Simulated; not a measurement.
# BiN (model cell, started as CsCl type), mode at q = (0, -0.5, -0.5) of 255.5i cm⁻¹, pattern of space group no. 65: energy from the parent against largest atomic shift, fitted and tested on a withheld row

System: BiN (model cell, started as CsCl type), mode at q = (0, -0.5, -0.5) of 255.5i cm⁻¹, pattern of space group no. 65, 2 Bi and 2 N in the cell. Cell as run: a = 3.138, b = 4.437, c = 4.437 Å, angles 90.0, 90.0, 90.0°, 4 atoms. From the study “BiN (model cell, started as CsCl type): a soft mode frozen in”.

Method: DFT PBEsol, scalar-relativistic, plane waves, PAW. Settings shared by all rows: cutoff 420 eV, Methfessel-Paxton occupations, smearing width 0.2 eV. Each path keeps the symmetry of its pattern, so a lower phase may lie along a pattern not tried. Spin-orbit coupling is left out, which can matter for the heavy elements here. A phonon run warned that its eigensolver left some bands unconverged in a pass. The starting cell was built on a prototype and not taken from a measurement, so the phase need not exist.

The table, with one value held back:

```
largest atomic shift (Å)  energy from the parent (meV/atom)
                       0                               0.00
                    0.04                              -1.73
                    0.08                              -6.05
                    0.14                             -14.82
                    0.22                             -21.77
                    0.32                                  ?
                    0.45                              68.24
```

Q: What energy from the parent should the row at largest atomic shift = 0.32 Å hold? Fit a suitable law to the other rows.

**Law.** Measured from the parent, where it is zero, the energy is expanded in even powers of the amplitude, as for a mode whose two signs are alike. In symbols, E = c2 u² + c4 u⁴ + c6 u⁶, with energy from the parent in meV/atom.

**Fit.** Least squares on 5 rows gives c2 = -1003.14, c4 = 12954.1 and c6 = -31289.9.

```
largest atomic shift (Å)  computed      fit  computed − fit
                    0.04     -1.73   -1.572          -0.158
                    0.08     -6.05   -5.898          -0.152
                    0.14    -14.82  -14.921           0.101
                    0.22    -21.77  -21.754          -0.016
                    0.45     68.24   68.239           0.001
```

The quadratic term is negative, so the parent is unstable along this mode; the fit's minimum lies at u = 0.216 Å, 21.8 meV/atom down.

**Prediction.** At largest atomic shift = 0.32 Å the law predicts -0.485 meV/atom. The computed value is -6.73 meV/atom, 6.245 below the prediction. The row lies between fitted rows, so this is an interpolation. The miss is 58 times the rms residual of the fit, 0.108.

So the prediction fails: the law follows the fitted rows but not this one.

Wall times in the study that this comes from, which may hold more runs than are used here (PBEsol, BiN, cutoff 420 eV), all on 4 threads of Arm Neoverse V2, shared host:

| run | atoms | k-mesh | q-mesh | runs | wall time |
| --- | --- | --- | --- | --- | --- |
| SCF | 2 | 6×6×6 | – | 1 | 0.32 s |
| cell relaxation | 2 | 6×6×6 | – | 1 | 1.3 s |
| cell relaxation | 2 | 12×12×12 | – | 2 | 2.7 to 2.8 s each |
| DFPT phonons | 2 | 12×12×12 | – | 1 | 6 s |
| DFPT phonons | 2 | 12×12×12 | 4×4×4 | 1 | 2.8 min |
| SCF | 4 | 12×8×8 | – | 17 | 1.9 to 19 s each |
| cell relaxation | 4 | 12×8×8 | – | 1 | 3.5 min |
| cell relaxation | 4 | 6×12×10 | – | 1 | 43 s |
| DFPT phonons | 4 | 6×12×10 | – | 1 | 61 s |

[Logs are printed without paths, hosts, clocks, repeated set-up lines and the standing remarks that a program may print on its own settings, such as how far it seeks lower states.]

[Hosts, paths, dates, database ids (printed as entryN), source tags and the programs' standing remarks are cut or masked in the printed files.]
